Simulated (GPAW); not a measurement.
Computed results, one entry a study.

wurtzite (GaN)₁₋ₓ(AlN)ₓ at x = 0.125: the N K absorption edge. The cell holds 16 atoms: 7 Ga, 8 N and 1 Al. Its edges and angles: a = 6.359 Å, b = 5.507 Å, c = 5.160 Å, α = 90.0°, β = 90.0°, γ = 90.0°. 16-atom wurtzite cell, 1 of 8 Ga sites taken by Al at random, lattice constants typed for the ends and interpolated (Vegard), atoms relaxed. The calculation used X-ray absorption from dipole matrix elements to empty bands, plane-wave PAW revPBE (and 2 further levels or steps) in GPAW 26.7.0, with absorber element N, edge K, core hole XCH, cutoff 500 eV, 3×3×3 k-mesh, smearing width 0.04 eV, charge keyword -1 e, hole distance 5.16 Å, k mesh spectrum 4×4×5, empty bands 94, core width tabulated 0.1163 eV in one of its runs. The absorber and edge are N K, atom 2 of the ground-state input (counted from 1) and the surroundings are 1 Al at 1.87 Å and 3 Ga at 1.95 Å (distorted tetrahedral). The highest intensity below 16 eV is 5.4 eV above the zero, height 2.82 and the photon energy of the zero, with the added terms is 399.1 eV (raw 406.9 eV; uncertain by a few eV). It took 6 runs, 4.4 min in all on 4 MPI ranks of Intel Xeon 6975P-C (Granite Rapids), shared host (the runs of this entry). The N K edge of atom 2, with 1 Al at 1.87 Å and 3 Ga at 1.95 Å (distorted tetrahedral), has its highest intensity of the first 16 eV at 5.4 eV above the zero, near 404 eV in photon energy (uncertain by a few eV), 2.8 times the mean level of the first 20 eV (Gaussian full width 0.9 eV up to 4 eV, rising linearly to 3.5 eV at 25 eV). At the N K edge of atom 2 polarisation matters most near 5.0 eV, where the curves differ by 1.9 on this scale. The holes are only 5.2 Å apart, so the shape is probably not converged with cell size; no larger cell was run here. The mesh is coarse (0.29 Å⁻¹ between points), so small maxima may be mesh ripples.

[Hosts, paths, dates, database ids (printed as entryN), source tags and the programs' standing remarks are cut or masked in the printed files.]

[Lists of maxima count a maximum above −3 eV only where it reaches 4 % of the highest in the window and stands out from its surroundings by 2 % of it (1.5 % where it reaches 55 %); shoulders and weaker maxima are passed over, and of the rest the first, up to two pre-edge ones and the few strongest are named.]
